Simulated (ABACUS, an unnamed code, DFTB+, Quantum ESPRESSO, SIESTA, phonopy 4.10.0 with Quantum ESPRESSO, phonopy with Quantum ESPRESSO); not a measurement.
# BaV (Pm-3m): zone-centre modes from displaced atoms

Is this structure of BaV (Pm-3m) stable at the zone centre?

Program: Quantum ESPRESSO 7.5. Level of theory: DFT PBEsol, plane waves, GBRV ultrasoft pseudopotentials (first level). Results are calculated unless marked as measured.

The structure was built from a prototype and need not be the compound's stable phase.

### Step 1. Set-up

It takes space group Pm-3m (No. 221, cubic). The conventional cell has a = 4.177 Å, b = 4.177 Å, c = 4.177 Å, α = 90.00°, β = 90.00°, γ = 90.00°. Nearest to Ba lie 8 V at 3.62 Å. Nearest to V lie 8 Ba at 3.62 Å. Farther neighbours are not listed.

As a file:

```cif
data_structure
_symmetry_space_group_name_H-M 'Pm-3m'
_symmetry_Int_Tables_number 221
_cell_length_a 4.1768
_cell_length_b 4.1768
_cell_length_c 4.1768
_cell_angle_alpha 90.000
_cell_angle_beta 90.000
_cell_angle_gamma 90.000
_cell_volume 72.86
loop_
_atom_site_label
_atom_site_type_symbol
_atom_site_symmetry_multiplicity
_atom_site_Wyckoff_symbol
_atom_site_fract_x
_atom_site_fract_y
_atom_site_fract_z
_atom_site_occupancy
Ba1 Ba 1 a 0.00000 0.00000 0.00000 1
V1 V 1 b 0.50000 0.50000 0.50000 1
```

### Step 2. A first look

A cheap run with smearing and empty bands tells whether the crystal has a gap, which sets the smearing width and the k meshes later on.

This step: DFT PBEsol, scalar-relativistic, plane waves, PAW; PAW set soft_1 (unnamed code).

input.yaml reads:

```yaml
crystal:
  lattice:
    - [4.1767613, 0.0, 0.0]
    - [0.0, 4.1767613, 0.0]
    - [0.0, 0.0, 4.1767613]
  atoms:
    - { symbol: Ba, position: [0.0, 0.0, 0.0] }
    - { symbol: V, position: [0.5, 0.5, 0.5] }
kpoints:
  mp_grid: { grid: [4, 4, 4] }
hamiltonian:
  xc: pbesol
  pseudopotentials: { kind: paw, paw: { folder: soft_1 }, xc_functional: pbe }
scf:
  occupations: { method: gaussian, width: 0.1 }
output:
  forces: true
  stress: true
  eigenvalues: true
```

On the command line:

```sh
dft run input.yaml --threads 2 --pin off --max-ram 5120MiB --backend cpu --events-out ev --progress --plain --runs-dir out
```

Numbers of over 12 decimals in the logs are rounded to 6 here.

Output:

```text
Engine: dft, x86_64-unknown-linux-gnu
Pseudopotentials: kind: paw
Pseudopotential: Ba, paw, valence charge 10, recommended cutoff 420 eV (normal), soft_1/Ba.paw
Pseudopotential: V, paw, valence charge 13, recommended cutoff 420 eV (normal), soft_1/V.paw
Functional definition: PBEsol
  exchange = pbesol_x
  correlation = pbesol_c
Crystal: 2 atoms, lattice volume = 72.865 Å³
Basis set: ecut = 420 eV, 1365 PW (Γ), exchange–correlation on 60×60×60 points (8 copies of the dense FFT grid, shifted against one another)
Bands: 16, of which v1, the nominal top of the filled ones, is band 12 counted from 1 (11 counted from 0)
Symmetry: 48 space group operations
Space group: Pm-3m (ITA 221), of the structure as read, at distance tolerance 4.2e-5 Å
k-points: 10 of 64
Non-local potential: Ba, projectors of the file, l = 0: 3, l = 1: 2, l = 2: 2, l = 3: 2
Non-local potential: V, projectors of the file, l = 0: 3, l = 1: 2, l = 2: 3, l = 3: 1
[...]
E_ewald      = -1675.060924
  E_core_change = 0.301117  (= ΣΔE_core)
  E_smearing   = -0.058418  (= −TS)
  E_closure    = -0.000000  (closes the sum)
  Σ components = -8744.401295   (vs F -8744.401295, Δ=0.00e0)
--- Forces (eV/Å), atoms counted from 1 ---
  atom   1  Ba    -0.00000000     0.00000000     0.00000000
  atom   2  V      0.00000000    -0.00000000    -0.00000000
  max |Σ_I F_I| component: 1.88e-29 eV/Å
--- Stress (GPa, compression-positive) ---
       -6.148844       0.000000       0.000000
        0.000000      -6.148844       0.000000
        0.000000       0.000000      -6.148844
  P = ⅓ Tr σ = -6.1488 GPa (-61.488 kbar)
--- Band table (eV; the first three rows and the last of 10) ---
  k-point 0: bands = [... 8 lower, 4.0186, 6.6775, 6.6775, 7.8833, 7.8833, 7.8833, 9.9990, 9.9990]
  k-point 1: bands = [... 8 lower, 4.7952, 6.9402, 6.9948, 7.8519, 7.8519, 7.9372, 9.5770, 9.6642]
  k-point 2: bands = [... 8 lower, 6.4534, 6.5029, 7.3017, 7.8391, 7.8391, 7.9931, 8.4060, 9.2122]
  k-point 9: bands = [... 8 lower, 7.3579, 7.3579, 7.3579, 7.6634, 7.6634, 7.6634, 8.3042, 8.3042]
[key lines of the parts left out:]
SCF converged after 8 iterations
Free energy (F): -8744.401295 eV
Fermi energy:    7.605289 eV
```

Run time: 0.6 s. Hardware: 2 threads of AMD EPYC 7B13 (Zen 3), shared host; peak memory 0.38 GiB.

Worked out from the results:

```
pressure          : -6.149 GPa
volume per atom   : 36.43 Å³
gap on the k-mesh : 0 eV
```

No gap opens on this mesh, so smearing is kept; the start stands at -6.1 GPa.

### Step 3. The level's own cell, Quantum ESPRESSO PBEsol

A level has its own equilibrium cell, which is sought here; levels that aren't relaxed below take the first one's cell. Plane waves with GBRV ultrasoft potentials: the basis doesn't move with the atoms and converges with the cutoff.

This step: DFT PBEsol, plane waves, GBRV ultrasoft pseudopotentials (Quantum ESPRESSO 7.5).

relax.py reads:

```python
import os
import numpy as np
from ase.io import read, write
from ase.calculators.espresso import Espresso, EspressoProfile
from ase.constraints import FixSymmetry
from ase.optimize import BFGS
from ase.filters import FrechetCellFilter

def calculator(label):
    return Espresso(profile=EspressoProfile(command='mpirun -n 2 pw.x -nk 2', pseudo_dir=os.path.abspath('pseudo')), directory=label,
                    pseudopotentials={'Ba': 'Ba.upf', 'V': 'V.upf'}, kpts=(10, 10, 10),
                    input_data=dict(ecutwfc=54.0, ecutrho=324.0, occupations='smearing', smearing='fd', degauss=0.00735, conv_thr=1e-10,
                                    mixing_beta=0.7, electron_maxstep=200, tprnfor=True, tstress=True))

atoms = read('POSCAR')
atoms.set_constraint(FixSymmetry(atoms, symprec=1e-3))
atoms.calc = calculator('relax')
opt = BFGS(FrechetCellFilter(atoms), trajectory='relax.traj')
if not opt.run(fmax=0.002, steps=80):
    raise RuntimeError('relaxation not converged')
print('cell', atoms.cell.cellpar().round(4), 'volume per atom', round(atoms.get_volume() / len(atoms), 4))
```

POSCAR reads:

```
Ba V 
 1.0000000000000000
     4.1767612999999999    0.0000000000000000    0.0000000000000000
     0.0000000000000000    4.1767612999999999    0.0000000000000000
     0.0000000000000000    0.0000000000000000    4.1767612999999999
 Ba  V  
   1   1
Direct
  0.0000000000000000  0.0000000000000000  0.0000000000000000
  0.5000000000000000  0.5000000000000000  0.5000000000000000
```

On the command line:

```sh
python relax.py
```

Output:

```text
[clock times left out]
Step          Energy          fmax
BFGS:    0    -2923.801404        1.285212
BFGS:    1    -2923.870218        1.219320
BFGS:    2    -2924.339778        0.267572
BFGS:    3    -2924.352950        0.115797
BFGS:    4    -2924.355875        0.006546
BFGS:    5    -2924.355875        0.000272
cell [ 3.6703  3.6703  3.6703 90.     90.     90.    ] volume per atom 24.722
```

Step by step:

| step | energy less that of the first step (eV) | volume (Å³) |
| --- | --- | --- |
| 1 | 0.0000 | 72.86 |
| 2 | -0.0688 | 70.89 |
| 3 | -0.5384 | 52.51 |
| 4 | -0.5515 | 48.27 |
| 5 | -0.5545 | 49.51 |
| 6 | -0.5545 | 49.44 |

| cell as run | before | after | change |
| --- | --- | --- | --- |
| a (Å) | 4.177 | 3.670 | -12.1 % |
| b (Å) | 4.177 | 3.670 | -12.1 % |
| c (Å) | 4.177 | 3.670 | -12.1 % |
| volume (Å³/atom) | 36.43 | 24.72 | -32.1 % |

The relaxed structure:

```cif
data_structure
_symmetry_space_group_name_H-M 'P 1'
_symmetry_Int_Tables_number 1
_cell_length_a 3.6703
_cell_length_b 3.6703
_cell_length_c 3.6703
_cell_angle_alpha 90.000
_cell_angle_beta 90.000
_cell_angle_gamma 90.000
_cell_volume 49.44
loop_
_atom_site_label
_atom_site_type_symbol
_atom_site_fract_x
_atom_site_fract_y
_atom_site_fract_z
_atom_site_occupancy
Ba1 Ba 0.00000 0.00000 0.00000 1
V2 V 0.50000 0.50000 0.50000 1
```

Numbers from this step:

```yaml
volume_per_atom: 24.72 Å³
```

The cutoff is raised for this step, since the stress converges more slowly than the forces and a low one would shrink the cell.

### Step 4. Forces on displaced atoms, Quantum ESPRESSO PBEsol (own cell)

At the zone centre all cells move alike, so single atoms of the unit cell are moved, by 0.02 Å along the few directions that symmetry leaves unlike.

forces.py reads:

```python
import os
import numpy as np
from ase.io import read, write
from ase.calculators.espresso import Espresso, EspressoProfile
from glob import glob

def calculator(label):
    return Espresso(profile=EspressoProfile(command='mpirun -n 2 pw.x -nk 2', pseudo_dir=os.path.abspath('pseudo')), directory=label,
                    pseudopotentials={'Ba': 'Ba.upf', 'V': 'V.upf'}, kpts=(10, 10, 10),
                    input_data=dict(ecutwfc=40.0, ecutrho=240.0, occupations='smearing', smearing='fd', degauss=0.00735, conv_thr=1e-10,
                                    mixing_beta=0.7, electron_maxstep=200, tprnfor=True, tstress=False))

forces = []
for name in sorted(glob('POSCAR-*')):
    atoms = read(name, format='vasp')
    atoms.calc = calculator(name.replace('POSCAR', 'disp'))
    forces.append(atoms.get_forces())
    print(name, 'energy', round(atoms.get_potential_energy(), 6), 'eV  largest force', round(float(abs(forces[-1]).max()), 5), 'eV/A', flush=True)
np.save('forces.npy', np.array(forces))
```

POSCAR reads:

```
Ba V 
 1.0000000000000000
     3.6703230999999987    0.0000000000000000    0.0000000000000000
     0.0000000000000000    3.6703230999999987    0.0000000000000000
     0.0000000000000000    0.0000000000000000    3.6703230999999987
 Ba  V  
   1   1
Direct
  0.0000000000000000  0.0000000000000000  0.0000000000000000
  0.5000000000000000  0.5000000000000000  0.5000000000000000
```

displace.py reads:

```python
import phonopy
from phonopy.interface.calculator import read_crystal_structure, write_supercells_with_displacements

cell, info = read_crystal_structure('POSCAR', interface_mode='vasp')
ph = phonopy.Phonopy(cell, supercell_matrix=[1, 1, 1], primitive_matrix='P')
ph.generate_displacements(distance=0.02)
write_supercells_with_displacements('vasp', ph.supercell, ph.supercells_with_displacements)
ph.save('phonopy_disp.yaml')
print(len(ph.supercells_with_displacements), 'displaced supercells of', len(ph.supercell), 'atoms')
```

On the command line:

```sh
python displace.py
python forces.py
```

Output:

```text
POSCAR-001 energy -2924.350424 eV  largest force 0.06923 eV/A
POSCAR-002 energy -2924.350424 eV  largest force 0.06925 eV/A
```

The largest force component is 0.069 eV/Å. The forces are taken at 40 Ry, well under the cutoff of the relaxation, so they carry a larger basis error.

### Step 5. Force constants by phonopy, Quantum ESPRESSO PBEsol (own cell)

Forces over shifts give the constants, symmetry fills in the rest, and the drift of the forces is removed so that the acoustic modes vanish at Γ.

phonons.py reads:

```python
import numpy as np
import phonopy

ph = phonopy.load('phonopy_disp.yaml', produce_fc=False, is_nac=False)
f = np.load('forces.npy')
ph.forces = f - f.mean(axis=1, keepdims=True)
ph.produce_force_constants()
ph.symmetrize_force_constants()
ph.run_qpoints([[0, 0, 0]])
print('THz', np.round(ph.qpoints.frequencies[0], 3))
ph.set_irreps([0, 0, 0], degeneracy_tolerance=0.05)
ph.show_irreps()
```

On the command line:

```sh
python phonons.py
```

Output:

```text
THz [-0.    -0.     0.     4.772  4.772  4.772]

-------------------------------
  Irreducible representations
-------------------------------
q-point: [0. 0. 0.]
Point group: m-3m
Point group at q-point: m-3m

Original rotation matrices:

     1         2         3         4         5         6
 --------  --------  --------  --------  --------  --------
  1  0  0  -1  0  0   0 -1  0   0  1  0  -1  0  0   1  0  0
  0  1  0   0 -1  0   1  0  0  -1  0  0   0 -1  0   0  1  0
  0  0  1   0  0 -1   0  0  1   0  0 -1   0  0  1   0  0 -1

     7         8         9        10        11        12
 --------  --------  --------  --------  --------  --------
  0  1  0   0 -1  0   1  0  0  -1  0  0   0 -1  0   0  1  0
 -1  0  0   1  0  0   0 -1  0   0  1  0  -1  0  0   1  0  0
  0  0  1   0  0 -1   0  0 -1   0  0  1   0  0 -1   0  0  1

    13        14        15        16        17        18
 --------  --------  --------  --------  --------  --------
 -1  0  0   1  0  0   0  1  0   0 -1  0   0  0  1   0  0 -1
  0  1  0   0 -1  0   1  0  0  -1  0  0   1  0  0  -1  0  0
  0  0 -1   0  0  1   0  0 -1   0  0  1   0  1  0   0 -1  0

    19        20        21        22        23        24
 --------  --------  --------  --------  --------  --------
  0  0  1   0  0 -1   0  0  1   0  0 -1   0  0  1   0  0 -1
  0 -1  0   0  1  0  -1  0  0   1  0  0   0  1  0   0 -1  0
  1  0  0  -1  0  0   0 -1  0   0  1  0  -1  0  0   1  0  0

    25        26        27        28        29        30
 --------  --------  --------  --------  --------  --------
  0  0 -1   0  0  1   0  0 -1   0  0  1   0  0 -1   0  0  1
  1  0  0  -1  0  0   0 -1  0   0  1  0  -1  0  0   1  0  0
  0 -1  0   0  1  0  -1  0  0   1  0  0   0  1  0   0 -1  0

    31        32        33        34        35        36
 --------  --------  --------  --------  --------  --------
  0  0 -1   0  0  1   0  1  0   0 -1  0   1  0  0  -1  0  0
[...]
37        38        39        40        41        42
 --------  --------  --------  --------  --------  --------
[...]
43        44        45        46        47        48
 --------  --------  --------  --------  --------  --------
[...]
Transformation matrix:

 1.000  0.000  0.000
 0.000  1.000  0.000
 0.000  0.000  1.000

Rotation matrices after transformation matrix:

     E         i        C4        S4       C4^2       sgh
 --------  --------  --------  --------  --------  --------
[...]
C4        S4       C4^2       sgh       C2        sgd
 --------  --------  --------  --------  --------  --------
[...]
C4^2       sgh       C2        sgd       C3        S6
 --------  --------  --------  --------  --------  --------
[...]
C2        sgd       C3        S6        C4        S4
 --------  --------  --------  --------  --------  --------
[...]
C3        S6        C2        sgd       C3        S6
 --------  --------  --------  --------  --------  --------
[...]
C4        S4        C3        S6        C4        S4
 --------  --------  --------  --------  --------  --------
[...]
0  1  0   0 -1  0   0  0  1   0  0 -1   0  0  1   0  0 -1
  1  0  0  -1  0  0   1  0  0  -1  0  0   0 -1  0   0  1  0

    C3        S6        C2        sgd       C3        S6
 --------  --------  --------  --------  --------  --------
  0 -1  0   0  1  0  -1  0  0   1  0  0   0 -1  0   0  1  0
  0  0  1   0  0 -1   0  0  1   0  0 -1   0  0 -1   0  0  1
 -1  0  0   1  0  0   0  1  0   0 -1  0   1  0  0  -1  0  0

    C2        sgd       C3        S6        C4        S4
 --------  --------  --------  --------  --------  --------
 -1  0  0   1  0  0   0  1  0   0 -1  0   1  0  0  -1  0  0
  0  0 -1   0  0  1   0  0 -1   0  0  1   0  0 -1   0  0  1
  0 -1  0   0  1  0  -1  0  0   1  0  0   0  1  0   0 -1  0

Character table:

  1 (  -0.000): T1u
    ( 3,   0.0) ( 3, 180.0) ( 1,   0.0) ( 1, 180.0) ( 1, 180.0) ( 1,   0.0)
    ( 1,   0.0) ( 1, 180.0) ( 1, 180.0) ( 1,   0.0) ( 1, 180.0) ( 1,   0.0)
    ( 1, 180.0) ( 1,   0.0) ( 1, 180.0) ( 1,   0.0) ( 0,   0.0) ( 0,   0.0)
    ( 1, 180.0) ( 1,   0.0) ( 0,   0.0) ( 0,   0.0) ( 1,   0.0) ( 1, 180.0)
    ( 0,   0.0) ( 0,   0.0) ( 1, 180.0) ( 1,   0.0) ( 0,   0.0) ( 0,   0.0)
    ( 1,   0.0) ( 1, 180.0) ( 0,   0.0) ( 0,   0.0) ( 1,   0.0) ( 1, 180.0)
    ( 0,   0.0) ( 0,   0.0) ( 1, 180.0) ( 1,   0.0) ( 0,   0.0) ( 0,   0.0)
    ( 1, 180.0) ( 1,   0.0) ( 0,   0.0) ( 0,   0.0) ( 1,   0.0) ( 1, 180.0)

  4 (   4.772): T1u
    ( 3,   0.0) ( 3, 180.0) ( 1,   0.0) ( 1, 180.0) ( 1, 180.0) ( 1,   0.0)
    ( 1,   0.0) ( 1, 180.0) ( 1, 180.0) ( 1,   0.0) ( 1, 180.0) ( 1,   0.0)
    ( 1, 180.0) ( 1,   0.0) ( 1, 180.0) ( 1,   0.0) ( 0,   0.0) ( 0,   0.0)
    ( 1, 180.0) ( 1,   0.0) ( 0,   0.0) ( 0,   0.0) ( 1,   0.0) ( 1, 180.0)
    ( 0,   0.0) ( 0,   0.0) ( 1, 180.0) ( 1,   0.0) ( 0,   0.0) ( 0,   0.0)
    ( 1,   0.0) ( 1, 180.0) ( 0,   0.0) ( 0,   0.0) ( 1,   0.0) ( 1, 180.0)
    ( 0,   0.0) ( 0,   0.0) ( 1, 180.0) ( 1,   0.0) ( 0,   0.0) ( 0,   0.0)
    ( 1, 180.0) ( 1,   0.0) ( 0,   0.0) ( 0,   0.0) ( 1,   0.0) ( 1, 180.0)
```

Numbers from this step:

```
highest optical zone-centre mode (no LO-TO term) : 159.2 cm⁻¹
lowest optical zone-centre mode                  : 159.2 cm⁻¹
```

No LO-TO term; unit eigenvectors of the mass-weighted matrix. Modes at Γ, with each element's share of the kinetic energy:

| mode | frequency (cm⁻¹) | symmetry | Ba % | V % |
| --- | --- | --- | --- | --- |
| 1 | 0.0 | T1u | 73 | 27 |
| 2 | 0.0 | T1u | 73 | 27 |
| 3 | 0.0 | T1u | 73 | 27 |
| 4 | 159.2 | T1u | 27 | 73 |
| 5 | 159.2 | T1u | 27 | 73 |
| 6 | 159.2 | T1u | 27 | 73 |

Displacements in mode 6 (159.2 cm⁻¹), the largest set to 1:
```
Ba1 -0.37  0.00  0.00
V2   1.00  0.00  0.00
```

The lowest optical mode at Γ lies at 159 cm⁻¹.

(Continued in part 2 of 2.)

[Host names and launcher messages were left out of these logs when they were recorded.]

[Logs are printed without paths, hosts, clocks, repeated set-up lines and the standing remarks that a program may print on its own settings, such as how far it seeks lower states.]

[Hosts, paths, dates, database ids (printed as entryN), source tags and the programs' standing remarks are cut or masked in the printed files.]
